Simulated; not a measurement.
# Molecular dynamics of bare LiF nanowire along [001] (256 atoms), part 2 of 2

Aim: follow bare LiF nanowire along [001] (256 atoms) for a short time with forces from DFT, then look at structure and electrons in the last frame.

Kohn-Sham DFT, revPBE, PAW (set soft_2), plane waves.

The cell: 128 Li and 128 F. Only the Γ point is sampled, in a cell whose periodic width is 8 Å.

So far. Step 3 (Dynamics started at 300 K): Over the second half of 70 fs the temperature averages 211 K with swings of 29 K r.m.s. The conserved energy stays within 0.024 meV/atom, peak to peak. From first frame to last Li has the largest mean square displacement, 0.035 Å² at the end; the farthest move is 0.40 Å. The mean temperature of 211 K lies well off the 300 K of the input, so the thermostat hasn't yet brought the run to equilibrium.

## 4. Local order late in the run

The g(r) is a mean over the second half; what follows it is taken at the last frame.

Bonds before and after, by the cutoffs listed below:

```csv
pair,bonds before,bonds after,mean before (Å),mean after (Å),spread before (Å),spread after (Å)
F-Li,704,702,2.032,2.052,0.022,0.105
```

Mean of 13 frames; normalised to the volume that the atoms fill. g(r), total and by pair (bins of 0.1 Å):

```csv
r (Å),total,F-F,F-Li,Li-Li
1.65,0.00,0.00,0.00,0.00
1.75,0.02,0.00,0.05,0.00
1.85,0.55,0.00,1.10,0.00
1.95,2.81,0.00,5.62,0.00
2.05,3.77,0.00,7.54,0.00
2.15,1.71,0.00,3.42,0.00
2.25,0.37,0.00,0.73,0.00
2.35,0.05,0.00,0.09,0.00
2.45,0.01,0.00,0.02,0.00
2.55,0.02,0.00,0.00,0.08
2.65,0.21,0.09,0.00,0.75
2.75,1.26,1.94,0.00,3.08
2.85,3.45,7.41,0.00,6.40
2.95,2.64,5.70,0.00,4.85
3.05,0.77,1.42,0.00,1.68
3.15,0.12,0.26,0.01,0.19
3.25,0.05,0.02,0.08,0.02
3.35,0.25,0.00,0.49,0.00
3.45,0.95,0.00,1.90,0.00
3.55,1.32,0.00,2.64,0.00
3.65,0.72,0.00,1.43,0.00
3.75,0.16,0.03,0.29,0.03
3.85,0.12,0.22,0.03,0.20
3.95,0.41,0.71,0.00,0.92
4.05,0.78,1.60,0.00,1.52
4.15,0.57,1.13,0.01,1.13
4.25,0.24,0.41,0.09,0.37
4.35,0.43,0.10,0.78,0.06
4.45,1.42,0.01,2.83,0.01
4.55,2.25,0.00,4.50,0.02
4.65,1.53,0.01,3.01,0.08
4.75,0.61,0.17,0.92,0.42
4.85,0.76,1.10,0.17,1.60
4.95,1.59,3.33,0.02,3.00
5.05,1.46,3.13,0.00,2.71
5.15,0.64,1.28,0.00,1.26
5.25,0.12,0.23,0.00,0.25
5.35,0.02,0.04,0.00,0.05
5.45,0.01,0.01,0.00,0.04
5.55,0.11,0.16,0.00,0.26
5.65,0.37,0.68,0.00,0.80
5.75,0.63,1.33,0.03,1.14
5.85,0.54,0.90,0.19,0.87
5.95,0.59,0.32,0.87,0.31
```

Bonds by pair of elements; cutoffs follow the first minimum of g(r), held within bounds set by covalent radii, and pairs that aren't listed don't count as bonded:

```csv
pair A-B,cutoff (Å),bonds,mean length (Å),spread (Å),shortest (Å),B about A,A about B
F-Li,2.46,702,2.05,0.105,1.78,5.48,5.48
```

How many atoms have how many bonded neighbours:

```csv
element,mean,4,5,6
F,5.48,8,50,70
Li,5.48,8,50,70
```

Bond angles, per cent of each kind in bins of 5°:

```csv
angle (°),F-Li-F,Li-F-Li
75–80,0.2,0.2
80–85,7.4,7.0
85–90,34.4,32.2
90–95,30.2,32.9
95–100,7.4,7.5
100–105,0.4,0.2
105–110,0.1,0.1
110–115,0.0,0.0
115–120,0.0,0.0
120–125,0.0,0.0
125–130,0.0,0.0
130–135,0.0,0.0
135–140,0.0,0.0
140–145,0.0,0.0
145–150,0.0,0.0
150–155,0.0,0.0
155–160,0.0,0.0
160–165,0.2,0.1
165–170,2.8,1.5
170–175,8.5,8.7
175–180,8.5,9.6
```

Bond angles (no mean is given where the spread exceeds 20°):

```csv
angle,count,mean (°),spread (°)
F-Li-F,1598,-,-
Li-F-Li,1598,-,-
```

Bond length by coordination (bonds to H left out):

```csv
element,coordination,atoms,mean bond length (Å)
F,4,8,2.04
F,5,50,2.05
F,6,70,2.05
Li,4,8,2.02
Li,5,50,2.04
Li,6,70,2.06
```

First main peaks of g(r), for some of the pairs, lie near 2.89 Å (F-F), 2.03 Å (F-Li) and 2.88 Å (Li-Li). With the cutoffs above, 55 % of F atoms have 6 and 55 % of Li atoms have 6 bonded neighbours. Bonds at Li atoms with 4 neighbours average 2.02 Å, against 2.06 Å at those with 6.

## 5. Single point at the last frame

The last frame is solved again with fuller output, to read the electronic structure of a thermally displaced geometry.

The input, input.yaml:

```yaml
crystal:
  lattice:
    - [23.0945, 0.0, 0.0]
    - [0.0, 23.0945, 0.0]
    - [0.0, 0.0, 8.09121]
  atoms:
    - { symbol: Li, position: [0.19493, 0.18973, 0.99774] }
    - { symbol: F, position: [0.19095, 0.19232, 0.26215] }
    - { symbol: Li, position: [0.19767, 0.18597, 0.49896] }
    - { symbol: F, position: [0.18992, 0.19075, 0.75578] }
    - { symbol: F, position: [0.18822, 0.27976, 0.9894] }
    - { symbol: Li, position: [0.18987, 0.36593, 0.00628] }
    - { symbol: Li, position: [0.18628, 0.28007, 0.24922] }
    - { symbol: F, position: [0.18256, 0.36822, 0.24809] }
    - { symbol: F, position: [0.18466, 0.28036, 0.49803] }
    - { symbol: Li, position: [0.18462, 0.36384, 0.49754] }
    - { symbol: Li, position: [0.17443, 0.28082, 0.75249] }
    - { symbol: F, position: [0.18561, 0.36776, 0.75971] }
    - { symbol: F, position: [0.18802, 0.45601, 0.0009] }
    - { symbol: Li, position: [0.18834, 0.53712, 0.98944] }
    - { symbol: Li, position: [0.18939, 0.45376, 0.24031] }
    - { symbol: F, position: [0.18454, 0.54319, 0.25615] }
    - { symbol: F, position: [0.1879, 0.4517, 0.48795] }
    - { symbol: Li, position: [0.17819, 0.54116, 0.49558] }
    - { symbol: Li, position: [0.18269, 0.45377, 0.73951] }
    - { symbol: F, position: [0.18121, 0.54026, 0.74536] }
    - { symbol: F, position: [0.18386, 0.62909, 0.98607] }
    - { symbol: Li, position: [0.18434, 0.71653, 0.9881] }
    - { symbol: Li, position: [0.18553, 0.63397, 0.24252] }
    - { symbol: F, position: [0.18697, 0.71451, 0.24523] }
    - { symbol: F, position: [0.18188, 0.63201, 0.49981] }
    - { symbol: Li, position: [0.18502, 0.71553, 0.47918] }
    - { symbol: Li, position: [0.18395, 0.63197, 0.74122] }
    - { symbol: F, position: [0.18657, 0.71832, 0.7509] }
    - { symbol: F, position: [0.18486, 0.80876, 0.00318] }
    - { symbol: Li, position: [0.19339, 0.80846, 0.24801] }
    - { symbol: F, position: [0.19004, 0.80043, 0.50291] }
    - { symbol: Li, position: [0.18304, 0.80184, 0.76958] }
    [... 218 atom lines left out ...]
    - { symbol: F, position: [0.81433, 0.6287, 0.74674] }
    - { symbol: Li, position: [0.81333, 0.72263, 0.74189] }
    - { symbol: Li, position: [0.80094, 0.80994, 0.98885] }
    - { symbol: F, position: [0.80579, 0.81198, 0.23135] }
    - { symbol: Li, position: [0.80704, 0.80615, 0.48235] }
    - { symbol: F, position: [0.80779, 0.80606, 0.74796] }
kpoints:
  mp_grid: { grid: [1, 1, 1] }
hamiltonian:
  xc: revpbe
scf:
  occupations: { method: gaussian, width: 0.025 }
output:
  forces: true
  populations: true
  dos:
    method: { smearing: { sigma: 0.08 } }
    de: 0.1
    projected: { site_lists: { F: [F], Li: [Li] } }
  eigenvalues: true
  write_density: true
  write_potential: true
  volumetric_format: npy
  elf: true
```

Launch:

```
$ dft run input.yaml --threads 8 --pin off --max-ram 15872MiB --backend cpu --events-out ev --progress --plain --runs-dir out
```

Numbers of over 12 decimals in the logs are rounded to 6 here.

Output:

```text
[...]
Crystal: 256 atoms, lattice volume = 4315.495 Å³
Basis set: ecut = 420 eV, 84367 PW (Γ), exchange–correlation on 320×320×120 points (8 copies of the dense FFT grid, shifted against one another)
Bands: 896, of which v1, the nominal top of the filled ones, is band 640 counted from 1 (639 counted from 0)
Symmetry: 1 space group operations
[...]
k-points: 1
[...]
SCF iter   1: F=—  HF=-130311.382377 eV  |F-HF|=—  |Δ(HF+E_count)|=         —  Δρ=3.93e-3  dr2=7.10e-1  ethr=1.77e-3  ⟨swp⟩=5.0  Hψ=3360  notcnv=0  defer=238
[...]
SCF iter  10: F=-130311.174833 eV  HF=-130311.174833 eV  |F-HF|=8.91e-8  |Δ(HF+E_count)|=   1.71e-6  Δρ=1.77e-6  dr2=6.63e-8  ethr=7.81e-12  ⟨swp⟩=29.0  Hψ=9292  notcnv=0
SCF 1 converged in 10 iterations: F = -130311.174833 eV  dr2 = 6.63e-8
[...]
WARN: The output density's exchange-correlation potential varies sharply where the density is thin. Do not read a vacuum level from v_tot or v_xc, or from such a field of the output density. On a cell that repeats whose density bears no net charge and no dipole along the vacuum's axis use v_es (v_loc + v_h of the components); [...]
SCF converged after 10 iterations
Free energy (F): -130311.174833 eV
[...]
Internal energy: -130311.174833 eV  (E = F + TS)
E sigma→0 (E₀):  -130311.174833 eV
Fermi energy:    0.183962 eV
[...]
--- Forces (eV/Å), atoms counted from 1 ---
  atom   1  Li     0.03394999     0.50897059     0.08728519
  atom   2  F     -0.29113199    -0.44200113    -0.47049221
  atom   3  Li    -0.17161541     0.62810149     0.00815740
  atom   4  F     -0.12650952    -0.39329984    -0.22293926
  atom   5  F     -0.29304031     0.05729069     0.39152001
  atom   6  Li    -0.10702214     0.18531696    -0.23741577
  atom   7  Li     0.20926862    -0.22045099     0.18853174
  atom   8  F     -0.01142061    -0.28791310    -0.35457392
  atom   9  F     -0.34198451    -0.01469846     0.30928232
  atom  10  Li     0.39874498     0.17505021    -0.12657873
  atom  11  Li     0.63507405    -0.16550221    -0.18455602
  atom  12  F     -0.37164547    -0.07732773    -0.30829278
  atom  13  F     -0.26583647    -0.24718635    -0.11655450
  atom  14  Li     0.01740591     0.44012014     0.08193543
[...]
atom 255  Li    -0.26332424    -0.27041334    -0.00031249
  atom 256  F      0.24179320     0.63581389    -0.36142197
  max |Σ_I F_I| component: 7.11e-4 eV/Å
--- Band table (eV) ---
[...]
--- Löwdin populations: 256 sites ---
  site symbol       q [e]
     0     Li      2.1530
     1      F      7.7644
     2     Li      2.1531
[...]
255      F      7.7646
  spilling = 0.005647 (of n_electrons = 1280.000000)
```

It took 1.9 min on 8 threads of Arm Neoverse V2, shared host; peak memory 7.9 GiB.

The program notes that the exchange-correlation potential is rough where the density is thin.

Read from the output:

- free energy: -130311.1748 eV
- free energy per atom: -509.0280 eV/atom
- SCF cycles: 10
- r.m.s. force component: 0.2881 eV/Å
- longest force: 1.086 eV/Å
- Fermi energy: 0.184 eV
- gap (highest filled to lowest empty level): 5.516 eV
- spilling of the projection: 0.005647

Neighbours are counted within 2.46 Å (F-Li), the cutoffs taken from the dynamics.

Length of the force by element and coordination:

```csv
element,coordination,atoms,mean length of the force (eV/Å),spread,least,most
F,all,128,0.494,0.208,0.0899,1.09
F,4,8,0.588,0.222,0.151,0.867
F,5,50,0.527,0.224,0.0899,1.09
F,6,70,0.460,0.185,0.102,0.973
Li,all,128,0.431,0.157,0.134,0.857
Li,4,8,0.523,0.161,0.218,0.769
Li,5,50,0.418,0.143,0.134,0.812
Li,6,70,0.430,0.162,0.165,0.857
```

Löwdin charges by element and coordination (they lack the spilled electrons, 0.028 e an atom on average):

```csv
element,coordination,atoms,mean charge (e),spread,least,most
F,all,128,-0.744,0.0095,-0.767,-0.731
F,4,8,-0.765,0.0013,-0.767,-0.762
F,5,50,-0.751,0.0035,-0.758,-0.739
F,6,70,-0.737,0.0031,-0.744,-0.731
Li,all,128,0.801,0.0206,0.776,0.850
Li,4,8,0.846,0.0036,0.837,0.850
Li,5,50,0.817,0.007,0.786,0.828
Li,6,70,0.783,0.0031,0.776,0.788
```

States in the cell by windows of 1 eV, zero at the Fermi level; the larger projections on atomic orbitals stand beside the total:

```csv
from (eV),to (eV),total,F p,Li s
-10,-7,0.0,0.0,0.0
-7,-6,11.4,11.0,0.2
-6,-5,166.7,157.7,6.7
-5,-4,277.6,268.5,5.7
-4,-3,300.5,296.6,1.8
-3,-2,11.7,11.6,0.1
-2,2,0.0,0.0,0.0
2,3,3.6,0.1,2.1
3,4,17.1,0.4,10.7
4,5,14.9,0.4,8.4
```

The curve was stored every 0.100 eV, coarse against its broadening of 0.08 eV, so these counts are rough.

Between -26 and -10 eV lie 256 more states.

The stored curve holds about 1024 of the 1280 electrons; the rest, give or take the few that broadening carries across the Fermi level, lie in deeper levels below its range.

The levels nearest the highest filled one (over half full), pooled over k-points and spins:

```csv
level less the highest filled one (eV),occupation
-0.213,2
-0.198,2
-0.179,2
-0.143,2
-0.0696,2
0,2
5.52,0
5.76,0
5.84,0
5.92,0
6.10,0
6.31,0
```

Electrostatic potential energy in the ca plane at fractional y = 0.277, with atoms of F and Li within 0.2 Å of it. With pseudopotentials it is smooth inside the atoms' cores, unlike the true potential.

Ten even steps from '0' (-39 eV) to '9' (5 eV), each cell a mean:
```
999999999999999999999999
999999999999999999999999
999999999999999999999999
789997899987789999789998
258941169874469994116974
889998899998789998889998
028974247971028985237972
789998789998789998789998
258995114984237993005963
789998668998778998779987
116985347994126985347983
568987678997558987678997
258994126986336983127963
789996458998668997569987
348853369983238986578983
458987789996568974368984
679997679985568985469986
368982127975468983238974
689998779998789999899997
039974247971018974247961
999999899999999998778999
999999999999999999999999
999999999999999999999999
999999999999999999999999
```
Columns run along c (8.1 Å; values clipped at the 3rd and 97th percentile), rows up along a (23.1 Å). Atoms in or near the plane, at fractional coordinates: F at (0.99, 0.19), Li at (0.25, 0.19), F at (0.50, 0.18), Li at (0.75, 0.17), Li at (0.99, 0.28), F at (0.00, 0.37), Li at (0.22, 0.38), F at (0.26, 0.27), Li at (0.49, 0.28), F at (0.50, 0.37), Li at (0.74, 0.36), F at (0.75, 0.28), Li at (0.98, 0.46), F at (0.01, 0.55) and more.

ELF in the ca plane at fractional y = 0.277, with atoms of F and Li within 0.2 Å of it. It is the smooth field of the valence electrons, not physical close to the nuclei.

Values in units of 1e-1, 13 rows by 16 columns, each cell a mean:
```
0.1 0.0 0.0 0.0 0.1 0.0 0.0 0.0 0.0 0.0 0.0 0.0 0.0 0.0 0.0 0.0
0.2 0.2 1.8 2.7 2.5 1.5 0.2 0.2 0.3 0.1 0.9 2.2 2.8 2.5 0.9 0.1
4.7 1.1 5.3 6.9 6.9 5.2 0.7 3.5 4.4 1.0 3.1 6.5 6.9 6.8 2.4 2.4
7.2 6.7 1.8 2.4 4.9 1.2 4.1 7.2 7.3 6.8 1.8 1.8 4.9 1.7 3.5 7.0
5.3 1.7 2.1 5.5 6.1 6.2 3.1 2.1 5.5 2.0 2.6 6.4 6.6 6.7 2.2 3.3
5.7 5.6 2.2 2.9 6.0 3.4 2.3 4.8 5.4 5.4 2.4 2.8 5.8 2.6 2.6 5.4
5.7 3.0 2.5 4.6 5.5 4.7 2.3 3.4 6.2 4.2 2.5 4.6 5.4 4.6 1.8 4.6
4.9 3.2 2.0 5.2 5.3 3.7 2.8 3.9 5.4 4.0 2.0 3.9 4.8 3.5 2.4 4.3
5.2 4.6 1.4 3.4 3.7 1.7 2.9 4.8 5.1 4.4 1.7 4.4 5.6 2.3 3.2 5.0
4.8 1.2 3.6 6.6 6.6 6.6 1.9 3.2 5.1 1.4 3.8 6.3 6.4 5.9 1.5 3.5
7.3 6.7 1.5 2.7 5.2 1.3 4.4 7.3 7.3 7.1 2.0 2.6 5.5 1.4 5.0 7.4
1.5 1.0 0.2 0.0 0.1 0.1 0.8 1.6 1.9 1.5 0.4 0.1 0.3 0.1 0.7 1.4
0.0 0.0 0.0 0.0 0.0 0.0 0.0 0.0 0.0 0.0 0.0 0.0 0.0 0.0 0.0 0.0
```
Columns run along c (8.1 Å), rows up along a (23.1 Å). Atoms in or near the plane, at fractional coordinates: F at (0.99, 0.19), Li at (0.25, 0.19), F at (0.50, 0.18), Li at (0.75, 0.17), Li at (0.99, 0.28), F at (0.00, 0.37), Li at (0.22, 0.38), F at (0.26, 0.27), Li at (0.49, 0.28), F at (0.50, 0.37), Li at (0.74, 0.36), F at (0.75, 0.28), Li at (0.98, 0.46), F at (0.01, 0.55) and more.

Mean Löwdin charges: F -0.74, Li +0.80 e (they miss 0.56 % of the electrons, so they add up to more than the cell's charge). The largest share in the top eV of filled states is F p (99 % of the projected weight), and in the lowest eV of empty states Li s (88 % of the projected weight).

A closer look about Li226, which has 4 bonded neighbours where the commonest count for Li is 6: 10 atoms, nearest first, numbered in the order of the input, with positions taken from that point.

```csv
atom,x,y,z,distance (Å),bonds,Löwdin charge (e),Fx,Fy,Fz (eV/Å)
Li226,0.00,0.00,0.00,0.00,4,0.84,0.11,-0.18,-0.04
F231,0.16,1.85,-0.16,1.86,5,-0.76,0.48,0.27,0.75
F164,-1.82,-0.41,0.19,1.87,5,-0.76,-0.72,-0.22,-0.78
F227,0.26,-0.08,1.87,1.89,4,-0.76,0.13,-0.24,0.57
F225,-0.01,-0.20,-1.91,1.93,4,-0.77,0.34,-0.54,-0.33
Li233,0.27,1.84,1.93,2.68,5,0.82,-0.38,-0.13,0.24
Li173,-2.04,1.75,0.05,2.69,6,0.78,0.24,0.05,-0.06
Li229,0.15,1.81,-2.00,2.70,5,0.82,-0.36,0.00,-0.18
Li165,-1.83,-0.39,1.98,2.73,5,0.82,0.04,0.44,0.53
Li161,-1.98,-0.59,-1.94,2.83,5,0.83,0.21,0.58,0.07
```

The column of bonds counts only the pairs F-Li within 2.46 Å; other neighbours, such as metal atoms beside each other in a compound, aren't counted, and periodic images can show an atom twice.

## 6. Outcome

```
mean temperature, second half                                : 210.6 K
temperature swing, second half                               : 29.38 K
slope of the conserved energy against time, by least squares : 0.0586 meV/atom/ps
free energy per atom                                         : -509.0280 eV/atom
r.m.s. force component                                       : 0.2881 eV/Å
gap (highest filled to lowest empty level)             : 5.516 eV
wall time of the 3 DFT runs                                  : 41 min
```

What this shows: Over the second half of 70 fs the temperature averages 211 K with swings of 29 K r.m.s. The conserved energy stays within 0.024 meV/atom, peak to peak. The mean temperature of 211 K lies well off the 300 K of the input, so the thermostat hasn't yet brought the run to equilibrium. The count of bonds goes from 704 in the first frame to 702 in the last, by one set of cutoffs: 2 pairs passed out of them and 0 came within. The run spans 0.07 ps, too short for its means to be equilibrium values. With the cutoffs above, 55 % of F atoms have 6 and 55 % of Li atoms have 6 bonded neighbours. The highest filled and lowest empty levels differ by 5.52 eV at Γ alone; the mesh holds the band edges only if they fold onto it, so the gap at this level can be narrower or closed, and states at the surface or the caps may set it.

[Logs are printed without paths, hosts, clocks, repeated set-up lines and the standing remarks that a program may print on its own settings, such as how far it seeks lower states.]

[Hosts, paths, dates, database ids (printed as entryN), source tags and the programs' standing remarks are cut or masked in the printed files.]
